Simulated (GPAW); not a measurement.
# Calculated records

```
! title: zinc-blende (ZnSe)₁₋ₓ(BeSe)ₓ at x = 0.125: the Se K absorption edge
! method: X-ray absorption from dipole matrix elements to empty bands, plane-wave PAW LDA (and 2 further levels or steps)
! program: GPAW 26.7.0
! settings of one run: absorber element Se, edge K, core hole XCH, cutoff 400 eV, 3×3×3 k-mesh, smearing width 0.04 eV, charge keyword -1 e, hole distance 7.922 Å, k mesh spectrum 4×4×4, empty bands 180, core width tabulated 2.33 eV
! cost: 6 runs, 14 min in all on 4 MPI ranks of AMD EPYC 7B13 (Zen 3), shared host (the runs of this entry)
! absorber and edge: Se K, atom 2 of the ground-state input (counted from 1)
! surroundings: 1 Be at 2.31 Å, 2 Zn at 2.46 Å and 1 Zn at 2.47 Å (distorted tetrahedral)
! highest intensity below 24 eV: 4.6 eV above the zero, height 1.52
CELL_PARAMETERS angstrom
0.00000 5.60187 5.60187
5.60187 0.00000 5.60187
5.60187 5.60187 0.00000
ATOMIC_POSITIONS crystal
Be 0.99999 0.00090 0.99861
Se 0.11886 0.12016 0.11798
Zn 0.00115 0.00264 0.49837
Se 0.12019 0.12037 0.64167
Zn 0.00017 0.50141 0.99957
Se 0.12046 0.64372 0.11761
Zn 0.00188 0.50125 0.49810
Se 0.12556 0.62699 0.62419
Zn 0.49887 0.99995 0.99941
Se 0.64297 0.11902 0.11794
Zn 0.50102 0.99952 0.49837
Se 0.62560 0.12474 0.62408
Zn 0.50108 0.49943 0.00012
Se 0.62491 0.62470 0.12636
Zn 0.49994 0.49919 0.50148
Se 0.62635 0.62431 0.62479
```

[Logs are printed without paths, hosts, clocks, repeated set-up lines and the standing remarks that a program may print on its own settings, such as how far it seeks lower states.]

[Hosts, paths, dates, database ids (printed as entryN), source tags and the programs' standing remarks are cut or masked in the printed files.]

[Lists of maxima count a maximum above −3 eV only where it reaches 4 % of the highest in the window and stands out from its surroundings by 2 % of it (1.5 % where it reaches 55 %); shoulders and weaker maxima are passed over, and of the rest the first, up to two pre-edge ones and the few strongest are named.]
